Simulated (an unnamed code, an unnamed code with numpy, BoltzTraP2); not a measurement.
# CdHgS2 (invented, CuAu-ordered zincblende type): deformation potentials from strained cells

What does a small strain do to the gap and valleys of CdHgS2 (invented, CuAu-ordered zincblende type)? The cell was relaxed beforehand at this level; its volume lies 9.2 % over that of the starting entry.

Program: the unnamed code. Level of theory: DFT PBEsol, scalar-relativistic, plane waves, PAW. Results are calculated unless marked as measured.

Report form: the programs' logs are mostly left out.

## (1) Set-up

It takes space group P-4m2 (No. 115, tetragonal). The conventional cell has a = 4.139 Å, b = 4.139 Å, c = 5.838 Å, α = 90.00°, β = 90.00°, γ = 90.00°. Nearest to Cd lie 4 S at 2.52 Å. Nearest to Hg lie 4 S at 2.54 Å. Nearest to S lie 2 Cd at 2.52 Å and 2 Hg at 2.54 Å. Farther neighbours and most contacts between anions are not listed.

## (2) Tighter thresholds

The runs that follow take small differences, which need a base closer to rest than an ordinary relaxation gives.

Contents of input.yaml:

```yaml
crystal:
  lattice:
    - [4.1391228405, 0.0, 0.0]
    - [0.0, 4.1391228405, 0.0]
    - [0.0, 0.0, 5.8383080257]
  atoms:
    - { symbol: Cd, position: [0.0, 0.0, 0.0] }
    - { symbol: Hg, position: [0.5, 0.5, 0.5] }
    - { symbol: S, position: [0.0, 0.5, 0.2469015061] }
    - { symbol: S, position: [0.5, 0.0, 0.7530984939] }
kpoints:
  mp_grid: { grid: [8, 8, 6] }
hamiltonian:
  xc: pbesol
scf:
  occupations: { method: gaussian, width: 0.01 }
output:
  forces: true
  stress: true
  eigenvalues: true
relax:
  adjacent_minimum: "off"
  f_tol: 0.001
  max_steps: 60
  cell: { stress_tol: 0.01 }
```

Run with:

```bash
> dft run input.yaml --threads 2 --pin off --max-ram 5120MiB --backend cpu --events-out ev --progress --plain --runs-dir out
```

The job ended after 34 s (2 threads of Intel Xeon Platinum 8259CL at 2.50GHz (Skylake/Cascade Lake), shared host; peak memory 0.52 GiB; 67 s of CPU time).

Little changed from the start: no atom moved by 0.005 Å and no cell edge by 0.1 %.

This step gave:

- free energy: -23623.4875 eV
- pressure: -0.004188 GPa
- energy per atom: -5905.8719 eV
- volume per atom: 25.02 Å³
- VBM k: 0, 0, 0
- CBM k: 0, 0, 0
- gap on the ground-state mesh: 0.1943 eV
- direct gap on the ground-state mesh: 0.1943 eV

## (3) Effective masses

Central differences along 13 directions give the curvature at each extremum. Two step lengths are used, which the caption names.

Contents of input.yaml:

```yaml
crystal:
  lattice:
    - [4.141916887, 0.0, 0.0]
    - [0.0, 4.141916887, 0.0]
    - [0.0, 0.0, 5.8337142102]
  atoms:
    - { symbol: Cd, position: [0.0, 0.0, 0.0] }
    - { symbol: Hg, position: [0.5, 0.5, 0.5] }
    - { symbol: S, position: [0.0, 0.5, 0.2469278406] }
    - { symbol: S, position: [0.5, 0.0, 0.7530721594] }
kpoints:
  mp_grid: { grid: [8, 8, 6] }
hamiltonian:
  xc: pbesol
scf:
  occupations: { method: gaussian, width: 0.01 }
  n_extra_bands: 10
output:
  eigenvalues: true
  eigenstates:
    kpoints:
      - [0.0, 0.0, 0.0]
      - [0.005273652, 0.0, 0.0]
      - [0.0, 0.005273652, 0.0]
      - [0.0, 0.0, 0.007427716]
      - [0.003729035, 0.003729035, 0.0]
      - [0.003729035, -0.003729035, 0.0]
      - [0.003729035, 0.0, 0.005252188]
      - [0.003729035, 0.0, -0.005252188]
      [... 98 more points cut here ...]
checkpoint:
  read: start.run
  write: ck
  compress: false
  write_wavefunctions: false
  write_every: 100000
```

Wall time 17 s (2 threads); peak memory 0.52 GiB; 33 s of CPU time.

Numbers from this step:

| Item | Value |
| --- | --- |
| gap | 0.1944 eV |
| gap on the ground-state mesh | 0.1944 eV |
| direct gap on the ground-state mesh | 0.1944 eV |
| least direct gap at the extrema | 0.1944 eV |

Principal masses from central differences at 0.008 and 0.03 1/Å; none where several bands meet, where no mass tensor could be fitted or where the gap at the point is too small for a parabola. Band extrema:

```
      band  point  k1  k2  k3  valleys in the zone  degeneracy  E - E_VBM (eV)  direct gap there (eV)  m1 (m_e)  m2 (m_e)  m3 (m_e)  DOS mass of one valley (m_e)  conductivity mass (m_e)  non-parabolicity (1/eV)
conduction      Γ   0   0   0                    1           1          0.1944                 0.1944    0.0277    0.0277    0.0309                        0.0287                   0.0287                      4.4
   valence      Γ   0   0   0                    1           2               0                 0.1944         -         -         -                             -                        -                        -
```

The refined gap is 0.194 eV, within a few meV of the value on the ground-state mesh. Spin–orbit coupling is left out, and with these heavy atoms it can move the edges and change the masses.

## (4) Strained cell: uniform, +0.5 %

Uniform scaling of the cell gives the volume potentials and the stiffness against it.

The cell differs from the one that the last finished run ended in (a 4.142 → 4.163 Å, b 4.142 → 4.163 Å, c 5.834 → 5.863 Å).

Contents of input.yaml:

```yaml
crystal:
  lattice:
    - [4.1626264715, 0.0, 0.0]
    - [0.0, 4.1626264715, 0.0]
    - [0.0, 0.0, 5.8628827812]
  atoms:
    - { symbol: Cd, position: [0.0, 0.0, 0.0] }
    - { symbol: Hg, position: [0.5, 0.5, 0.5] }
    - { symbol: S, position: [0.0, 0.5, 0.2469278406] }
    - { symbol: S, position: [0.5, 0.0, 0.7530721594] }
kpoints:
  mp_grid: { grid: [8, 8, 6] }
hamiltonian:
  xc: pbesol
scf:
  occupations: { method: gaussian, width: 0.01 }
  n_extra_bands: 8
output:
  forces: true
  stress: true
  eigenvalues: true
  eigenstates: { kpoints: [[0.0, 0.0, 0.0], [0.0, 0.0, 0.0]] }
  write_potential: true
  volumetric_format: npy
relax:
  adjacent_minimum: "off"
  f_tol: 0.002
  max_steps: 30
```

Elapsed: 21 s, on 2 threads; peak memory 0.52 GiB.

No atom moved by 0.005 Å in the relaxation.

From the run's Fermi level; bands 1 to 26 are filled. Levels at the listed points:

```
k1  k2  k3  band 24 (eV)  band 25 (eV)  band 26 (eV)  band 27 (eV)  band 28 (eV)  band 29 (eV)
 0   0   0        -0.108        -0.086        -0.086        0.0856         3.289         3.602
 0   0   0        -0.108        -0.086        -0.086        0.0856         3.289         3.602
```

The pressure is -0.88 GPa.

## (5) Strained cell: uniform, -0.5 %

The opposite sign, so that central differences cancel the even orders.

The cell differs from the one that the last finished run ended in (a 4.163 → 4.121 Å, b 4.163 → 4.121 Å, c 5.863 → 5.805 Å).

input.yaml, as its differences from that of step 4:

```diff
@@ -2,5 +2,5 @@
   lattice:
-    - [4.1626264715, 0.0, 0.0]
-    - [0.0, 4.1626264715, 0.0]
-    - [0.0, 0.0, 5.8628827812]
+    - [4.1212073026, 0.0, 0.0]
+    - [0.0, 4.1212073026, 0.0]
+    - [0.0, 0.0, 5.8045456391]
   atoms:
```

Wall time 16 s (2 threads); peak memory 0.53 GiB; 32 s of CPU time.

Hardly anything moved in the relaxation; the energy changed by under 0.2 meV an atom.

From the run's Fermi level; bands 1 to 26 are filled. Levels at the listed points:

```
k1  k2  k3  band 24 (eV)  band 25 (eV)  band 26 (eV)  band 27 (eV)  band 28 (eV)  band 29 (eV)
 0   0   0       -0.1342       -0.1086       -0.1086        0.1083         3.211         3.612
 0   0   0       -0.1342       -0.1086       -0.1086        0.1083         3.211         3.612
```

The pressure is 0.94 GPa.

## (6) Strained cell: along x, +0.5 %

A stretch along x gives the potentials and stresses for that axis.

The cell differs from the one that the last finished run ended in (a 4.121 → 4.163 Å, b 4.121 → 4.142 Å, c 5.805 → 5.834 Å).

input.yaml, as its differences from that of step 5:

```diff
@@ -2,5 +2,5 @@
   lattice:
-    - [4.1212073026, 0.0, 0.0]
-    - [0.0, 4.1212073026, 0.0]
-    - [0.0, 0.0, 5.8045456391]
+    - [4.1626264715, 0.0, 0.0]
+    - [0.0, 4.141916887, 0.0]
+    - [0.0, 0.0, 5.8337142102]
   atoms:
```

Wall time 69 s (2 threads); peak memory 0.59 GiB.

Hardly anything moved in the relaxation; the energy changed by under 0.2 meV an atom.

From the run's Fermi level; bands 1 to 26 are filled. Levels at the listed points:

```
k1  k2  k3  band 24 (eV)  band 25 (eV)  band 26 (eV)  band 27 (eV)  band 28 (eV)  band 29 (eV)
 0   0   0       -0.1141       -0.1059       -0.0908        0.0908         3.249         3.596
 0   0   0       -0.1141       -0.1059       -0.0908        0.0908         3.249         3.596
```

## (7) Strained cell: along x, -0.5 %

The cell differs from the one that the last finished run ended in (a 4.163 → 4.121 Å).

input.yaml, as its differences from that of step 6:

```diff
@@ -2,3 +2,3 @@
   lattice:
-    - [4.1626264715, 0.0, 0.0]
+    - [4.1212073026, 0.0, 0.0]
     - [0.0, 4.141916887, 0.0]
```

Run time: 68 s. Hardware: 2 threads; peak memory 0.61 GiB; 2.2 min of CPU time.

No atom moved by 0.005 Å in the relaxation.

From the run's Fermi level; bands 1 to 26 are filled. Levels at the listed points:

```
k1  k2  k3  band 24 (eV)  band 25 (eV)  band 26 (eV)  band 27 (eV)  band 28 (eV)  band 29 (eV)
 0   0   0       -0.1354        -0.111       -0.0958        0.0958         3.233         3.623
 0   0   0       -0.1354        -0.111       -0.0958        0.0958         3.233         3.623
```

## (8) Strained cell: along z, +0.5 %

A stretch along z gives the potentials and stresses for that axis.

The cell differs from the one that the last finished run ended in (a 4.121 → 4.142 Å, c 5.834 → 5.863 Å).

input.yaml, as its differences from that of step 7:

```diff
@@ -2,5 +2,5 @@
   lattice:
-    - [4.1212073026, 0.0, 0.0]
+    - [4.141916887, 0.0, 0.0]
     - [0.0, 4.141916887, 0.0]
-    - [0.0, 0.0, 5.8337142102]
+    - [0.0, 0.0, 5.8628827812]
   atoms:
```

Elapsed: 17 s, on 2 threads; peak memory 0.53 GiB.

From the run's Fermi level; bands 1 to 26 are filled. Levels at the listed points:

```
k1  k2  k3  band 24 (eV)  band 25 (eV)  band 26 (eV)  band 27 (eV)  band 28 (eV)  band 29 (eV)
 0   0   0       -0.1294        -0.091        -0.091        0.0906         3.273          3.63
 0   0   0       -0.1294        -0.091        -0.091        0.0906         3.273          3.63
```

## (9) Strained cell: along z, -0.5 %

The cell differs from the one that the last finished run ended in (c 5.863 → 5.805 Å).

input.yaml, as its differences from that of step 8:

```diff
@@ -4,3 +4,3 @@
     - [0.0, 4.141916887, 0.0]
-    - [0.0, 0.0, 5.8628827812]
+    - [0.0, 0.0, 5.8045456391]
   atoms:
```

Wall time 18 s (2 threads); peak memory 0.53 GiB.

From the run's Fermi level; bands 1 to 26 are filled. Levels at the listed points:

```
k1  k2  k3  band 24 (eV)  band 25 (eV)  band 26 (eV)  band 27 (eV)  band 28 (eV)  band 29 (eV)
 0   0   0       -0.1127       -0.1037       -0.1037        0.1033         3.227         3.584
 0   0   0       -0.1127       -0.1037       -0.1037        0.1033         3.227         3.584
```

## (10) Deformation potentials

Levels of different cells share no zero. Differences between bands need none; single edges are taken against the potential at the nuclei and a deep semicore band.

This step: DFT PBEsol, scalar-relativistic, plane waves, PAW (unnamed code with numpy post-processing).

This step gave:

```yaml
modulus_for_uniform_scaling_voigt: 60.9 GPa
conduction_volume_potential: -5.016 eV, from the deepest semicore band
valence_volume_potential: -3.505 eV, from the deepest semicore band
longitudinal_constants: 89.7, 89.7, 72.3 GPa, along x, y and z of the run's Cartesian frame, ions relaxed
bulk_modulus: 60.9 GPa
volume_deformation_potential_of_the_gap: -1.511 eV, dE_gap/dlnV
pressure_coefficient_of_the_gap: 24.8 meV/GPa
```

Central differences at +-0.005; hydro per unit volume strain; mean over a degenerate set; potential at the nuclei: smooth potential under a Gaussian of 0.2 Å, mean over atoms; neither reference gives absolute potentials; axial rows are left out, since a level close to the edge can cross it under strain. Deformation, by row:

```
strain        band  point  kx (Å⁻¹)  ky (Å⁻¹)  kz (Å⁻¹)  dE/d(strain), from the electrostatic potential at the nuclei (eV)  the same from the deepest semicore band (eV)  lowest branch less the mean (eV)  highest branch less the mean (eV)
 hydro  conduction      Γ         0         0         0                                                             -4.429                                        -5.016                                 -                                  -
 hydro     valence      Γ         0         0         0                                                             -2.918                                        -3.505                                 0                                  0
```

One per cent more volume, by uniform scaling, moves the gap of 0.19 eV by -15 meV.

## (11) Results

```
modulus for uniform scaling (Voigt)     : 60.9 GPa
conduction volume potential             : -5.016 eV, from the deepest semicore band
valence volume potential                : -3.505 eV, from the deepest semicore band
longitudinal constants                  : 89.7, 89.7, 72.3 GPa, along x, y and z of the run's Cartesian frame, ions relaxed
bulk modulus                            : 60.9 GPa
volume deformation potential of the gap : -1.511 eV, dE_gap/dlnV
pressure coefficient of the gap         : 24.8 meV/GPa
```

The gap changes by -1.51 eV per unit of uniform volume strain, and by 25 meV per GPa of hydrostatic pressure. Uniform shrinking of the cell opens the gap. Differences between bands need no reference. Shifts of a single edge depend on the reference, and neither one used here is absolute. Spin–orbit coupling is left out, which can shift and split bands of the heavier elements. The structure was built on a prototype and is not known to exist; its stability against other structures was not tested.

[Launcher and loader lines and one remark on files are left out of these logs.]

[Logs are printed without paths, hosts, clocks, repeated set-up lines and the standing remarks that a program may print on its own settings, such as how far it seeks lower states.]

[Hosts, paths, dates, database ids (printed as entryN), source tags and the programs' standing remarks are cut or masked in the printed files.]
